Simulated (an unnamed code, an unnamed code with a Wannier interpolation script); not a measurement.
**Sb (buckled honeycomb monolayer): what limits a Wannier interpolation of GW**

Aim: vary the Wannier model and the GW settings for Sb (buckled honeycomb monolayer) and see what the interpolated bands lose.

Calculated with the unnamed code; maximally localised Wannier functions, LDA, plane waves, PAW.

### 1. The structure

The cell holds 2 atoms: 2 Sb. Cell: a = 4.019 Å, b = 4.019 Å, c = 26.400 Å, α = 90.0°, β = 90.0°, γ = 120.0°. Vacuum lies along c.

The structure was relaxed with LDA. The structure was generated from a model, not taken from a measurement. The runs that relaxed it are not among those shown. Spin-orbit coupling is left out unless a step names it. The default PAW set here is soft_2. Its files were made with PBE. The Coulomb interaction is cut off across the vacuum.

### 2. Wannier model on 12×12×1

Localised functions give a small Hamiltonian that interpolates between mesh points at no cost.

input.yaml

```yaml
crystal:
  lattice:
    - [4.0191575202, 0.0, 0.0]
    - [-2.0095787601, 3.4806925143, 0.0]
    - [0.0, 0.0, 26.4]
  atoms:
    - { symbol: Sb, position: [0.3333333333, 0.6666666667, 0.469352981] }
    - { symbol: Sb, position: [0.6666666667, 0.3333333333, 0.530647019] }
  periodic: [true, true, false]
kpoints:
  mp_grid: { grid: [6, 6, 1] }
hamiltonian:
  xc: lda
scf:
  occupations: { method: fixed }
  n_extra_bands: 181
output:
  wannier:
    kmesh: [12, 12, 1]
    projections: [{ species: Sb, l: p, shell: 5 }]
    minimise: true
    write_hr: true
    seedname: w
    conv_tol: 1.0e-07
    max_iter: 4000
    disentanglement:
      window: [-8.96, 0.87]
      frozen_window: [-8.96, -2.13]
      conv_tol: 1.0e-08
```

Run with:

```
> dft run input.yaml --threads 12 --pin off --max-ram 27648MiB --backend cpu --events-out ev --progress --plain --runs-dir out
```

Numbers of over 12 decimals in the logs are rounded to 6 here.

The log of the run:

```text
scf.n_extra_bands = 181 over 15 filled bands (N_el = 30.0): the run solves 196 bands
Engine: dft, x86_64-unknown-linux-gnu
Pseudopotentials: kind: paw
Pseudopotential: Sb, paw, valence charge 15, recommended cutoff 420 eV (normal), Sb.paw
Functional definition: SPW92
  exchange = slater_x
  correlation = pw_c
Crystal: 2 atoms, lattice volume = 369.322 Å³
Basis set: ecut = 420 eV, 7277 PW (Γ)
Bands: 196, of which v1, the nominal top of the filled ones, is band 15 counted from 1 (14 counted from 0)
Symmetry: 12 space group operations
Space group: P-3m1 (ITA 164), of the structure as read, at distance tolerance 7.2e-5 Å
k-points: 7 of 36
Non-local potential: Sb, projectors of the file, l = 0: 2, l = 1: 2, l = 2: 2, l = 3: 2
PAW form: soft (Blöchl's): semilocal exchange-correlation on the pseudo side does not see the compensation charge
PAW frozen core: Sb, regenerated for the run's functional, and the local potential with it (the file was generated under x = pbe(κ = 0.804, μ = 0.219515), c = pbe(β = 0.066725))
PAW one-centre angular grid: Sb, 590 points (default); XC on 64 Gauss nodes
Initial density: superposition of atomic densities (neutral atoms: chi_scale 0, normalization atom), corrected by the library's trained network
Initial wavefunctions: pseudopotential atomic-orbital guess
Functional: x = slater, c = lda
SCF iter   1: F=—  HF=-12671.146588 eV  |F-HF|=—  |Δ(HF+E_count)|=         —  Δρ=2.61e-3  dr2=1.66e-2  ethr=1.77e-3  ⟨swp⟩=4.4  Hψ=4794  notcnv=0  defer=1227
preconditioner: auto → none  [insulator: Δε(μ)=1.178 eV  Ē_g=30.060 eV  n_scr=14 (ndim 8)  ℏωp=6.1 eV  f_vac=0.773  ε∞_Penn≈1.0]
SCF iter   2: F=—  HF=-12671.140506 eV  |F-HF|=—  |Δ(HF+E_count)|=   6.08e-3  Δρ=1.10e-3  dr2=1.84e-3  ethr=5.54e-5  ⟨swp⟩=2.7  Hψ=1642  notcnv=0  defer=1251
SCF iter   3: F=—  HF=-12671.140847 eV  |F-HF|=—  |Δ(HF+E_count)|=   3.41e-4  Δρ=2.62e-4  dr2=2.49e-4  ethr=6.13e-6  ⟨swp⟩=2.0  Hψ=260  notcnv=0  defer=1251
SCF iter   4: F=—  HF=-12671.140890 eV  |F-HF|=—  |Δ(HF+E_count)|=   4.29e-5  Δρ=6.30e-5  dr2=1.91e-5  ethr=8.32e-7  ⟨swp⟩=3.3  Hψ=268  notcnv=0  defer=1251
SCF iter   5: F=—  HF=-12671.140910 eV  |F-HF|=—  |Δ(HF+E_count)|=   2.08e-5  Δρ=1.21e-5  dr2=5.46e-7  ethr=6.36e-8  ⟨swp⟩=2.7  Hψ=907  notcnv=0  defer=1247
SCF iter   6: F=-12671.140911 eV  HF=-12671.140911 eV  |F-HF|=5.86e-9  |Δ(HF+E_count)|=   3.75e-7  Δρ=1.98e-6  dr2=1.14e-8  ethr=3.33e-10  ⟨swp⟩=25.0  Hψ=19306  notcnv=0
SCF 1 converged in 6 iterations: F = -12671.140911 eV  dr2 = 1.14e-8
[...]
NSCF: frozen V_eff on 22 k-points
the Wannier pass solved 22 of the 144 points of its mesh, and has the states at the others by symmetry: states obtained by the crystal's operations at points that were solved too leave a residual of 6.85e-13 eV (read by the count's bands and the next), within 1.11e-5 eV
SCF converged after 6 iterations
Free energy (F): -12671.140911 eV
Harris-Foulkes:  -12671.140911 eV  (|F-HF|=5.86e-9)
Internal energy: -12671.140911 eV  (E = F + TS)
E sigma→0 (E₀):  -12671.140911 eV
Fermi energy:    -4.953094 eV
--- Per-component energies (eV) ---
  E_band       = -764.321625
  E_kinetic    = 416.724013
  E_local      = -35338.415785  (includes V_loc(G=0)·N_el)
  E_nonlocal   = 732.888030
  E_hartree    = 17304.431292
  E_xc         = -275.031048
  E_vxc        = -193.717083  (∫ρ·V_xc dr)
  E_paw        = -8853.254347  (= ΣΔE_a)
  E_vpaw       = -990.663055  (= ΣTr[D̂ρ^β])
  E_aug_tail   = -0.000004  (compensation charges beyond the density's cutoff)
  E_ewald      = 13340.399292
  E_core_change = 1.117647  (= ΣΔE_core)
  E_smearing   = -0.000000  (= −TS)
  E_closure    = -0.000000  (closes the sum)
  Σ components = -12671.140911   (vs F -12671.140911, Δ=0.00e0)
--- Band table (eV; the first three rows and the last of 7) ---
  k-point 0: bands = [... 11 lower, -11.4940, -5.7760, -4.9531, -4.9531, -3.2903, -2.0951, -2.0951, -0.6197, ... 177 higher]
  k-point 1: bands = [... 11 lower, -11.4770, -6.9191, -5.6414, -5.5549, -3.2069, -1.5751, -1.5442, -0.2586, ... 177 higher]
  k-point 2: bands = [... 11 lower, -12.0179, -8.2707, -6.3425, -5.9122, -3.8155, -1.9393, -1.2950, 0.4713, ... 177 higher]
  k-point 6: bands = [... 11 lower, -13.7069, -8.8132, -6.9317, -6.9317, -3.6632, -1.3688, -1.3688, 1.6007, ... 177 higher]
  ° read free of the cell's end (the report's vacuum.weakly_bound_levels)
Wannier search: line search 1 of at most 4000: gauge-dependent spread (as the search counts it) 0.9849474 Å², largest recent change 1.9e-1 Å² and fall left 4.8e-5 Å² against conv_tol 1.0e-7 Å², 0 stops escaped
```

The job ended after 17 s (12 threads of Intel Xeon 6975P-C (Granite Rapids), shared host; peak memory 4.1 GiB; 3 min of CPU time).

Numbers from this step:

```
gauge-invariant spread     : 22.62 Å²
diagonal spread            : 0.1751 Å²
off-diagonal spread        : 0.7094 Å²
total spread               : 23.50 Å²
least projectability       : 0.4129
localisation steps         : 24
disentanglement steps      : 51
r.m.s. interpolation error : 6.27e-4 eV
r.m.s. error near the gap  : 6.93e-4 eV
```

Near the gap the model misses directly solved bands by 0.7 meV r.m.s. and by 2 meV at most in the window tested. This tests the starting bands, not the corrections carried with them.

### 3. Wannier model on 6×6×1

Edit input.yaml of step 2 so:

```diff
@@ -18,3 +18,3 @@
   wannier:
-    kmesh: [12, 12, 1]
+    kmesh: [6, 6, 1]
     projections: [{ species: Sb, l: p, shell: 5 }]
```

The log of the run:

```text
[...]
Crystal: 2 atoms, lattice volume = 369.322 Å³
Basis set: ecut = 420 eV, 7277 PW (Γ)
Bands: 196, of which v1, the nominal top of the filled ones, is band 15 counted from 1 (14 counted from 0)
Symmetry: 12 space group operations
[...]
k-points: 7 of 36
[...]
SCF iter   1: F=—  HF=-12671.146588 eV  |F-HF|=—  |Δ(HF+E_count)|=         —  Δρ=2.61e-3  dr2=1.66e-2  ethr=1.77e-3  ⟨swp⟩=4.4  Hψ=4794  notcnv=0  defer=1227
[...]
SCF iter   6: F=-12671.140911 eV  HF=-12671.140911 eV  |F-HF|=5.86e-9  |Δ(HF+E_count)|=   3.75e-7  Δρ=1.98e-6  dr2=1.14e-8  ethr=3.33e-10  ⟨swp⟩=25.0  Hψ=19306  notcnv=0
SCF 1 converged in 6 iterations: F = -12671.140911 eV  dr2 = 1.14e-8
[...]
NSCF: frozen V_eff on 10 k-points
[...]
SCF converged after 6 iterations
Free energy (F): -12671.140911 eV
[...]
Internal energy: -12671.140911 eV  (E = F + TS)
E sigma→0 (E₀):  -12671.140911 eV
Fermi energy:    -4.953094 eV
[...]
--- Band table (eV; the first three rows and the last of 7) ---
  k-point 0: bands = [... 11 lower, -11.4940, -5.7760, -4.9531, -4.9531, -3.2903, -2.0951, -2.0951, -0.6197, ... 177 higher]
  k-point 1: bands = [... 11 lower, -11.4770, -6.9191, -5.6414, -5.5549, -3.2069, -1.5751, -1.5442, -0.2586, ... 177 higher]
  k-point 2: bands = [... 11 lower, -12.0179, -8.2707, -6.3425, -5.9122, -3.8155, -1.9393, -1.2950, 0.4713, ... 177 higher]
  k-point 6: bands = [... 11 lower, -13.7069, -8.8132, -6.9317, -6.9317, -3.6632, -1.3688, -1.3688, 1.6007, ... 177 higher]
  ° read free of the cell's end (the report's vacuum.weakly_bound_levels)
[...]
```

It took 7.6 s on 12 threads; peak memory 3.2 GiB; 82 s of CPU time.

This step gave:

```yaml
gauge_invariant_spread: 20.22 Å²
diagonal_spread: 0.1617 Å²
off_diagonal_spread: 0.9021 Å²
total_spread: 21.28 Å²
least_projectability: 0.4129
localisation_steps: 25
disentanglement_steps: 34
r_m_s_interpolation_error: 0.03007 eV
r_m_s_error_near_the_gap: 0.02464 eV
```

Near the gap the model misses directly solved bands by 24.6 meV r.m.s. and by 89 meV at most in the window tested. This tests the starting bands, not the corrections carried with them.

Frozen up to 2.82 eV; above it the model need not follow the bands. Electronic bands along the path, in eV, zero at the valence-band top; v1 is the highest filled band, c1 the lowest empty one:

```
  point     v3     v2     v1    c1    c2    c3
      Γ  -0.82   0.00   0.00  1.66  2.86  2.86
halfway  -2.84  -1.01  -0.70  1.24  3.55  3.59
      M  -3.21  -1.69  -1.67  1.55  2.32  3.62
halfway  -3.46  -2.23  -1.65  1.89  2.98  3.27
      K  -3.86  -1.98  -1.98  1.29  3.58  3.58
halfway  -2.91  -2.03  -0.65  2.11  2.75  3.89
      Γ  -0.82   0.00   0.00  1.66  2.86  2.86
```

The same for Kohn-Sham, solved directly:

| point | v3 | v2 | v1 | c1 | c2 | c3 |
| --- | --- | --- | --- | --- | --- | --- |
| Γ | -0.82 | 0.00 | 0.00 | 1.66 | 2.86 | 2.86 |
| M | -3.21 | -1.69 | -1.67 | 1.55 | 2.32 | 3.62 |
| K | -3.86 | -1.98 | -1.98 | 1.29 | 3.58 | 3.58 |
| Γ | -0.82 | 0.00 | 0.00 | 1.66 | 2.86 | 2.86 |

The first set of electronic bands as a text plot (rows in eV, shown from -3.9 to 2.9 only):

```
    2.7 |+++            ++        +                 +++++++  ++++
    2.4 |                 +++++                +++++     ++++
    2.2 |   ++                 ++++            ++++++++++    +++
    1.9 | ++  ++               +   +
    1.6 |+      ++        +++++     ++       ++                 +
    1.3 |         ++    ++            +++++++
    1.0 |           ++++
    0.8 |
    0.5 |
    0.2 |
   -0.1 |***                                                 ****
   -0.4 | ****                                             *****
   -0.6 |   ********                                *********
   -0.9 |***      ******                          **     **  ****
   -1.2 |   **      **  **                     ***         **
   -1.5 |             ******                 **       ***
   -1.8 |     **          ***************  **
   -2.0 |                       ***   *****         **   **
   -2.3 |       **                 ***     **
   -2.6 |                                    **   **  ***
   -2.9 |         **                           ***  **
   -3.2 |           **    ********             *****
   -3.4 |             ****        ***        **
   -3.7 |                            ********
         Γ                   M           K                      Γ
```

### 4. A faulty Wannier input

Edit input.yaml of step 3 so:

```diff
@@ -25,5 +25,2 @@
     max_iter: 4000
-    disentanglement:
-      window: [-8.96, 0.87]
-      frozen_window: [-8.96, -2.13]
-      conv_tol: 1.0e-08
+    disentanglement: { window: [-8.96, 0.87] }
```

The log of the run:

```text
[...]
Crystal: 2 atoms, lattice volume = 369.322 Å³
Basis set: ecut = 420 eV, 7277 PW (Γ)
Bands: 196, of which v1, the nominal top of the filled ones, is band 15 counted from 1 (14 counted from 0)
Symmetry: 12 space group operations
[...]
k-points: 7 of 36
[...]
SCF iter   1: F=—  HF=-12671.146588 eV  |F-HF|=—  |Δ(HF+E_count)|=         —  Δρ=2.61e-3  dr2=1.66e-2  ethr=1.77e-3  ⟨swp⟩=4.4  Hψ=4794  notcnv=0  defer=1227
[...]
SCF iter   6: F=-12671.140911 eV  HF=-12671.140911 eV  |F-HF|=5.86e-9  |Δ(HF+E_count)|=   3.75e-7  Δρ=1.98e-6  dr2=1.14e-8  ethr=3.33e-10  ⟨swp⟩=25.0  Hψ=19306  notcnv=0
SCF 1 converged in 6 iterations: F = -12671.140911 eV  dr2 = 1.14e-8
[...]
SCF converged after 6 iterations
Free energy (F): -12671.140911 eV
[...]
Internal energy: -12671.140911 eV  (E = F + TS)
E sigma→0 (E₀):  -12671.140911 eV
Fermi energy:    -4.953094 eV
[...]
--- Band table (eV; the first three rows and the last of 7) ---
  k-point 0: bands = [... 11 lower, -11.4940, -5.7760, -4.9531, -4.9531, -3.2903, -2.0951, -2.0951, -0.6197, ... 177 higher]
  k-point 1: bands = [... 11 lower, -11.4770, -6.9191, -5.6414, -5.5549, -3.2069, -1.5751, -1.5442, -0.2586, ... 177 higher]
  k-point 2: bands = [... 11 lower, -12.0179, -8.2707, -6.3425, -5.9122, -3.8155, -1.9393, -1.2950, 0.4713, ... 177 higher]
  k-point 6: bands = [... 11 lower, -13.7069, -8.8132, -6.9317, -6.9317, -3.6632, -1.3688, -1.3688, 1.6007, ... 177 higher]
  ° read free of the cell's end (the report's vacuum.weakly_bound_levels)
[...]
```

Elapsed: 8 s, on 12 threads; peak memory 3.1 GiB.

Numbers from this step:

| Item | Value |
| --- | --- |
| gauge-invariant spread | 19.79 Å² |
| diagonal spread | 0.1540 Å² |
| off-diagonal spread | 0.8667 Å² |
| total spread | 20.81 Å² |
| least projectability | 0.3978 |
| localisation steps | 25 |
| disentanglement steps | 89 |
| r.m.s. interpolation error | 0.04066 eV |
| r.m.s. error near the gap | 0.04179 eV |

[end of part 1 of 2]

[Paths, hosts, dates, memory and timing lines, banners, echoed tables and standing remarks are left out of the program output.]

[Logs are printed without paths, hosts, clocks, repeated set-up lines and the standing remarks that a program may print on its own settings, such as how far it seeks lower states.]

[Runs of the session that timed out or met a known fault of the program may be left out.]

[Hosts, paths, dates, database ids (printed as entryN), source tags and the programs' standing remarks are cut or masked in the printed files.]
